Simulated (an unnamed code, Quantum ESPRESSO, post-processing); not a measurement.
# Gate doping of 1T-SrClI, 1 layer, part 6 of 8

How rigid are the bands of 1T-SrClI, 1 layer under field-effect doping?

Quantum ESPRESSO 7.5; plane-wave DFT, PBE, GBRV ultrasoft pseudopotentials; geometry by the unnamed code with PAW datasets.

So far. Step 14 (Band structure: charge 0.0945 e against a gate): Along this path the valence top lies at Γ and the conduction bottom at Γ.

### 19. Bands along a path: charge 0.1891 e against a gate

The input, g3.bands.in:

```
&control
  prefix = 'g3.bands'
  outdir = './out'
  pseudo_dir = './pseudo'
  calculation = 'bands'
  tefield = .true.
  dipfield = .true.
  gate = .true.
/
&system
  ibrav = 0
  nat = 3
  ntyp = 3
  ecutwfc = 40
  ecutrho = 200
  occupations = 'smearing'
  smearing = 'fd'
  degauss = 0.004
  edir = 3
  emaxpos = 0.214055
  eopreg = 0.01
  eamp = 0.0
  zgate = 0.226055
  block = .true.
  block_1 = 0.148105
  block_2 = 0.304005
  block_height = 2.0
  tot_charge = 0.1891
  nbnd = 18
/
&electrons
  conv_thr = 1e-07
  mixing_beta = 0.4
  electron_maxstep = 120
  mixing_mode = 'local-TF'
/
ATOMIC_SPECIES
  I   126.9045  i_pbe_v1.uspp.F.UPF
  Sr  87.6200  sr_pbe_v1.uspp.F.UPF
  Cl  35.4500  cl_pbe_v1.4.uspp.F.UPF
CELL_PARAMETERS angstrom
  4.61055372441947 -0.00000000000000 0.00000000000000
  -2.30527686220973 3.99285665086021 0.00000000000000
  0.00000000000000 0.00000000000000 25.65747810350000
ATOMIC_POSITIONS crystal
  I   0.666666666667 0.333333333333 0.437412918899
  Sr  0.000000000000 0.000000000000 0.512189581637
  Cl  0.333333333333 0.666666666667 0.562531502064
K_POINTS crystal_b
4
  0.0000000000 0.0000000000 0.0000000000 14
  0.5000000000 0.0000000000 0.0000000000 14
  0.3333333333 0.3333333333 0.0000000000 14
  0.0000000000 0.0000000000 0.0000000000 1
```

Run with:

```sh
cp -r out/g3.save out/g3.bands.save
cp out/g3.xml out/g3.bands.xml
OMP_NUM_THREADS=1 mpirun -n 4 pw.x -nk 4 -in g3.bands.in > g3.bands.out
```

The log of the run:

```text
[banner, memory and clock lines left out]
Program PWSCF v.7.5 starts
[citation notice left out]

[...]
Message from routine setup:
[...]
bravais-lattice index     =            0
     lattice parameter (alat)  =       8.7127  a.u.
     unit-cell volume          =    3187.4793 (a.u.)^3
     number of atoms/cell      =            3
     number of atomic types    =            3
     number of electrons       =        23.81
     number of Kohn-Sham states=           18
     kinetic-energy cutoff     =      40.0000  Ry
     charge density cutoff     =     200.0000  Ry
     Exchange-correlation=  SLA  PW   PBX  PBC
                           (   1   4   3   4   0   0   0)

[...]
PseudoPot. # 1 for I  read from file:
     ./pseudo/i_pbe_v1.uspp.F.UPF
     Pseudo is Ultrasoft + core correction, Zval =  7.0
     Generated by new atomic code, or converted to UPF format
     Using radial grid of  893 points,  6 beta functions with:
                l(1) =   0
                l(2) =   0
                l(3) =   1
                l(4) =   1
                l(5) =   2
                l(6) =   2
     Q(r) pseudized with  8 coefficients,  rinner =    1.500   1.500   1.500
                                                       1.500   1.500

     PseudoPot. # 2 for Sr read from file:
     ./pseudo/sr_pbe_v1.uspp.F.UPF
     Pseudo is Ultrasoft + core correction, Zval = 10.0
     Generated by new atomic code, or converted to UPF format
     Using radial grid of  883 points,  6 beta functions with:
                l(1) =   0
                l(2) =   0
                l(3) =   1
                l(4) =   1
                l(5) =   2
                l(6) =   2
     Q(r) pseudized with  6 coefficients,  rinner =    1.400   1.400   1.400
                                                       1.400   1.400

     PseudoPot. # 3 for Cl read from file:
     ./pseudo/cl_pbe_v1.4.uspp.F.UPF
     Pseudo is Ultrasoft + core correction, Zval =  7.0
     Generated by new atomic code, or converted to UPF format
     Using radial grid of  909 points,  6 beta functions with:
                l(1) =   0
                l(2) =   0
                l(3) =   1
                l(4) =   1
                l(5) =   2
                l(6) =   2
     Q(r) pseudized with  8 coefficients,  rinner =    1.300   1.300   1.300
                                                       1.300   1.300

     atomic species   valence    mass     pseudopotential
     I                 7.00   126.90450     I ( 1.00)
     Sr               10.00    87.62000     Sr( 1.00)
     Cl                7.00    35.45000     Cl( 1.00)

      6 Sym. Ops. (no inversion) found

                                    s                        frac. trans.

      isym =  1     identity

 cryst.   s( 1) = (     1          0          0      )
                  (     0          1          0      )
                  (     0          0          1      )

 cart.    s( 1) = (  1.0000000 -0.0000000  0.0000000 )
                  (  0.0000000  1.0000000  0.0000000 )
                  (  0.0000000  0.0000000  1.0000000 )

      isym =  2     120 deg rotation - cryst. axis [0,0,1]

 cryst.   s( 2) = (     0          1          0      )
                  (    -1         -1          0      )
                  (     0          0          1      )

 cart.    s( 2) = ( -0.5000000 -0.8660254  0.0000000 )
                  (  0.8660254 -0.5000000  0.0000000 )
                  (  0.0000000  0.0000000  1.0000000 )

      isym =  3     120 deg rotation - cryst. axis [0,0,-1]

 cryst.   s( 3) = (    -1         -1          0      )
                  (     1          0          0      )
                  (     0          0          1      )

 cart.    s( 3) = ( -0.5000000  0.8660254  0.0000000 )
                  ( -0.8660254 -0.5000000  0.0000000 )
                  (  0.0000000  0.0000000  1.0000000 )

      isym =  4     inv. 180 deg rotation - cart. axis [1,0,0]

 cryst.   s( 4) = (    -1          0          0      )
                  (     1          1          0      )
                  (     0          0          1      )

 cart.    s( 4) = ( -1.0000000  0.0000000  0.0000000 )
                  (  0.0000000  1.0000000  0.0000000 )
                  (  0.0000000  0.0000000  1.0000000 )

      isym =  5     inv. 180 deg rotation - cryst. axis [0,1,0]

 cryst.   s( 5) = (     1          1          0      )
                  (     0         -1          0      )
                  (     0          0          1      )

 cart.    s( 5) = (  0.5000000  0.8660254  0.0000000 )
                  (  0.8660254 -0.5000000  0.0000000 )
                  (  0.0000000  0.0000000  1.0000000 )

      isym =  6     inv. 180 deg rotation - cryst. axis [1,1,0]

 cryst.   s( 6) = (     0         -1          0      )
                  (    -1          0          0      )
                  (     0          0          1      )

 cart.    s( 6) = (  0.5000000 -0.8660254  0.0000000 )
                  ( -0.8660254 -0.5000000  0.0000000 )
                  (  0.0000000  0.0000000  1.0000000 )

[...]
number of k points=    43  Fermi-Dirac smearing, width (Ry)=  0.0040
[...]
Dense  grid:   152229 G-vectors     FFT dimensions: (  40,  40, 225)

     Smooth grid:   109089 G-vectors     FFT dimensions: (  36,  36, 200)

     Adding charged plate to compensate the charge of the system - add_gatefield
     see PRB 89, 245406 (2014), works only for 2D systems perpendicular to z
                                i.e. 3rd lattice vector is (0,0,c)

        prefactor of the potential in [Ha a.u.]:     0.018073
               position of the gate within cell:     0.22606
         ion-gate + gate-gate contribution to the total energy:     8.418997
                         gate-gate contribution:     0.027618

        Adding potential to prevent charge spilling into region of the gate
        Potential is linearly increased and decreased within the first/last eopreg of block_size
        block_size =  0.15590 in units of unit cell length
        block_height =  2.00000 in Ry

     Check: negative core charge=   -0.000001

     The potential is recalculated from file :
     ./out/g3.bands.save/charge-density

     negative rho (up, down):  8.011E-02 0.000E+00

     Adding external electric field

     Computed dipole along edir(3) :
        Elec. dipole         -0.9707 Ry au,         -2.4673 Debye
        Ion. dipole          -0.9639 Ry au,         -2.4500 Debye
        Dipole                1.7276 Ry au,          4.3911 Debye
        Dipole field          0.0068 Ry au,

        Potential amp.       -0.6539 Ry
        Total length         48.0008 bohr

     Starting wfcs are   21 randomized atomic wfcs

     Band Structure Calculation
     Davidson diagonalization with overlap

     Computing kpt #:     1  of    11 on this pool

     Computing kpt #:     2  of    11 on this pool

     Computing kpt #:     3  of    11 on this pool

     Computing kpt #:     4  of    11 on this pool

     Computing kpt #:     5  of    11 on this pool

     Computing kpt #:     6  of    11 on this pool

     Computing kpt #:     7  of    11 on this pool

     Computing kpt #:     8  of    11 on this pool

     Computing kpt #:     9  of    11 on this pool

     Computing kpt #:    10  of    11 on this pool

     Computing kpt #:    11  of    11 on this pool
     c_bands:  1 eigenvalues not converged

     ethr =  4.20E-10,  avg # of iterations = 79.7

     End of band structure calculation

          k = 0.0000 0.0000 0.0000 ( 13591 PWs)   bands (ev):

   -38.8201 -20.9544 -20.7964 -20.7964 -18.6845 -15.5824  -7.2624  -7.1909
    -7.1909  -5.4510  -5.0371  -5.0371  -0.5661   0.3187   0.3187   0.5315
     0.8831   1.2495

          k = 0.0357 0.0206 0.0000 ( 13615 PWs)   bands (ev):

   -38.8200 -20.9538 -20.7992 -20.7967 -18.6823 -15.5809  -7.2615  -7.1939
    -7.1900  -5.4470  -5.0581  -5.0420  -0.5437   0.2871   0.3333   0.5647
     0.8969   1.2582

[...]
```

This step gave:

```
valence top, on the run's zero       : -5.037 eV
conduction bottom, on the run's zero : -0.5661 eV
gap by band count                    : 4.471 eV
```

Band numbers count within the set of bands kept for display. The electronic bands at the labelled points (eV, zero at the Fermi level; # counts the bands kept):

```csv
point,#3,#4,#5,#6,#7,#8,#9,#10
Γ,-2.11,-0.37,0.04,0.04,4.51,5.40,5.40,5.61
halfway,-2.03,-0.64,-0.26,-0.13,4.86,5.36,6.00,6.06
M,-1.91,-1.02,-0.29,-0.28,4.62,6.10,6.60,6.80
halfway,-1.90,-0.96,-0.49,-0.29,4.96,5.89,6.31,6.96
K,-1.88,-0.83,-0.74,-0.31,5.42,5.63,6.11,6.93
halfway,-1.99,-0.71,-0.25,-0.25,5.09,5.39,5.72,6.40
Γ,-2.11,-0.37,0.04,0.04,4.51,5.40,5.40,5.61
```

An edge by band count lies at the Fermi level or within reach of the smearing, so that band is partly filled.

Along this path the valence top lies at Γ and the conduction bottom at Γ.

### 20. Induced charge

The planar mean by z:

```csv
z (Å),planar mean (e/Å³)
6,-3.7e-7
7,-7.0e-6
8,-1.0e-4
9,-0.00107
10,-0.00524
11,-0.00398
12,-8.5e-4
13,7.0e-4
14,-3.1e-5
15,-4.5e-5
16,-1.6e-6
17,3.1e-7
```

Running integral, electrons below z against z:

```csv
z (Å),"running integral, electrons below z (e/Å²)"
6,-1.5e-7
7,-2.8e-6
8,-4.6e-5
9,-5.3e-4
10,-0.00375
11,-0.00840
12,-0.0110
13,-0.0104
14,-0.0102
15,-0.0103
16,-0.0103
17,-0.0103
18,-0.0103
19,-0.0103
20,-0.0103
21,-0.0103
22,-0.0103
23,-0.0103
24,-0.0103
25,-0.0103
```

### 21. Projections on atomic orbitals

projwfc.x splits the states by atom and orbital; the spilling says how much the atomic basis misses.

The input, pdos.in:

```
&projwfc
  prefix = 'g3'
  outdir = './out'
  filpdos = 'pdos'
  Emin = -8.08
  Emax = -2.08
  DeltaE = 0.04
  ngauss = 0
  degauss = 0.005
/
```

Run with:

```sh
OMP_NUM_THREADS=1 mpirun -n 4 projwfc.x -in pdos.in > pdos.out
```

The log of the run:

```text
[banner, memory and clock lines left out]
Program PROJWFC v.7.5 starts

          URL

     ./out/g3.save/

     IMPORTANT: XC functional enforced from input :
     Exchange-correlation= PBE
                           (   1   4   3   4   0   0   0)
     Any further DFT definition will be discarded
     Please, verify this is what you really want

     Adding charged plate to compensate the charge of the system - add_gatefield
     see PRB 89, 245406 (2014), works only for 2D systems perpendicular to z
                                i.e. 3rd lattice vector is (0,0,c)

        prefactor of the potential in [Ha a.u.]:     0.018073
               position of the gate within cell:     0.22606
         ion-gate + gate-gate contribution to the total energy:     8.418997
                         gate-gate contribution:     0.027618

        Adding potential to prevent charge spilling into region of the gate
        Potential is linearly increased and decreased within the first/last eopreg of block_size
        block_size =  0.15590 in units of unit cell length
        block_height =  2.00000 in Ry

     Check: negative core charge=   -0.000001

     negative rho (up, down):  8.011E-02 0.000E+00

     Adding external electric field

     Computed dipole along edir(3) :
        Dipole                1.7276 Ry au,          4.3911 Debye
        Dipole field          0.0068 Ry au,

        Potential amp.       -0.6539 Ry
        Total length         48.0008 bohr

     Gaussian broadening (read from input): ngauss,degauss=   0    0.005000

     Calling projwave ....
     one sub-group per band group will be used

     linear algebra parallelized on   4 procs

  Problem Sizes
  natomwfc =           21
  nx       =           11
  nbnd     =           18
  nkstot   =           19
  npwx     =         3447
  nkb      =           54

     Atomic states used for projection
     (read from pseudopotential files):

     state #   1: atom   1 (I  ), wfc  1 (l=0 m= 1)
     state #   2: atom   1 (I  ), wfc  2 (l=1 m= 1)
     state #   3: atom   1 (I  ), wfc  2 (l=1 m= 2)
     state #   4: atom   1 (I  ), wfc  2 (l=1 m= 3)
     state #   5: atom   2 (Sr ), wfc  1 (l=0 m= 1)
     state #   6: atom   2 (Sr ), wfc  2 (l=1 m= 1)
     state #   7: atom   2 (Sr ), wfc  2 (l=1 m= 2)
     state #   8: atom   2 (Sr ), wfc  2 (l=1 m= 3)
     state #   9: atom   2 (Sr ), wfc  3 (l=2 m= 1)
     state #  10: atom   2 (Sr ), wfc  3 (l=2 m= 2)
     state #  11: atom   2 (Sr ), wfc  3 (l=2 m= 3)
     state #  12: atom   2 (Sr ), wfc  3 (l=2 m= 4)
     state #  13: atom   2 (Sr ), wfc  3 (l=2 m= 5)
     state #  14: atom   2 (Sr ), wfc  4 (l=0 m= 1)
     state #  15: atom   2 (Sr ), wfc  5 (l=1 m= 1)
     state #  16: atom   2 (Sr ), wfc  5 (l=1 m= 2)
     state #  17: atom   2 (Sr ), wfc  5 (l=1 m= 3)
     state #  18: atom   3 (Cl ), wfc  1 (l=0 m= 1)
     state #  19: atom   3 (Cl ), wfc  2 (l=1 m= 1)
     state #  20: atom   3 (Cl ), wfc  2 (l=1 m= 2)
     state #  21: atom   3 (Cl ), wfc  2 (l=1 m= 3)

[... projections of each state ...]
Lowdin Charges:

     Atom #   1: total charge =   6.5735, s =  1.6487,
     Atom #   1: total charge =   6.5735, p =  4.9249, pz=  1.6996, px=  1.6126, py=  1.6126,
     Atom #   1: total charge =   6.5735, d =  0.0000, dz2=  0.0000, dxz=  0.0000, dyz=  0.0000, dx2-y2=  0.0000, dxy=  0.0000,
     Atom #   2: total charge =  10.0941, s =  2.2622,
     Atom #   2: total charge =  10.0941, p =  6.6505, pz=  2.2050, px=  2.2227, py=  2.2227,
     Atom #   2: total charge =  10.0941, d =  1.1814, dz2=  0.1611, dxz=  0.2581, dyz=  0.2581, dx2-y2=  0.2520, dxy=  0.2520,
     Atom #   3: total charge =   7.0847, s =  1.6857,
     Atom #   3: total charge =   7.0847, p =  5.3991, pz=  1.8395, px=  1.7798, py=  1.7798,
     Atom #   3: total charge =   7.0847, d =  0.0000, dz2=  0.0000, dxz=  0.0000, dyz=  0.0000, dx2-y2=  0.0000, dxy=  0.0000,
     Spilling Parameter:   0.0025
```

This step gave:

| Item | Value |
| --- | --- |
| spilling of the projection | 0.0025 |

The density of states has structure finer than the step of the table below, so its rows give means over 0.1 eV, whole bins alone (the curve runs from -3.00 to 3.04 eV). Peaks (eV: height): -2.40: 8.19, -2.08: 16.4, -0.92: 6.55, -0.28: 19.3.

Gaussian width 0.005 Ry. Table of density of states by energy, zero at the Fermi level; means over each step:

energy (eV), density of states (states/eV a cell) and a bar:
```
     -2.8        0.0 
     -2.7        0.0 
     -2.6        0.7 #
     -2.5        4.6 #########
     -2.4        7.5 ##############
     -2.3        5.2 ##########
     -2.2        7.3 ##############
     -2.1       14.5 ############################
     -2.0       11.0 #####################
     -1.9        7.8 ###############
     -1.8        1.3 ##
     -1.7        0.0 
     -1.6        0.0 
     -1.5        0.0 
     -1.4        0.0 
     -1.3        0.0 
     -1.2        0.0 
     -1.1        0.5 #
     -1.0        3.6 #######
     -0.9        6.0 ###########
     -0.8        3.5 #######
     -0.7        2.4 #####
     -0.6        2.6 #####
     -0.5        3.3 ######
     -0.4        5.9 ###########
     -0.3       15.8 ##############################
     -0.2       10.6 ####################
     -0.1        3.4 ######
      0.0        2.1 ####
      0.1        0.5 #
      0.2        0.0 
      0.3        0.0
```

Projected DOS an atom over height of the atomic layer and energy from the Fermi level. Columns are the atomic layers from the bottom up.

Values in states/eV, 22 rows by 3 columns, each cell a mean:
```
 0.0  0.0  0.0
 0.0  0.0  0.0
 0.0  0.0  0.0
 0.0  0.0  0.0
 0.0  0.0  0.0
 0.0  0.0  0.0
 0.0  0.0  0.0
 0.0  0.0  0.0
 0.0  0.0  0.0
 0.0  0.0  0.0
 0.3  0.0  0.0
 5.2  0.5  0.3
 7.2  0.8  0.4
 2.1  0.4  0.1
 3.0  0.7  0.5
 0.0  0.0  0.0
 0.0  0.0  0.0
 0.1  0.2  1.7
 0.3  1.3 10.3
 0.2  1.0  5.0
 0.1  0.3  1.1
 0.0  0.0  0.0
```
Columns: height of the atomic layer (Å) from 11.2 to 14.4 (not evenly spaced); rows upwards: energy from the Fermi level (eV) from -3.00 to 3.04.

The atomic orbitals miss 0.2 % of the occupied states; for empty states the projections can miss much more.

On so few k points the sharp peaks and dips of the DOS are largely sampling.

[end of part 6 of 8]

[Logs are printed without paths, hosts, clocks, repeated set-up lines and the standing remarks that a program may print on its own settings, such as how far it seeks lower states.]

[Hosts, paths, dates, database ids (printed as entryN), source tags and the programs' standing remarks are cut or masked in the printed files.]

[Maps of the electrostatic potential energy from the unnamed code leave out the sawtooth potential of an applied field or a dipole correction, so their vacuum need not be flat; planar profiles and work functions include it.]
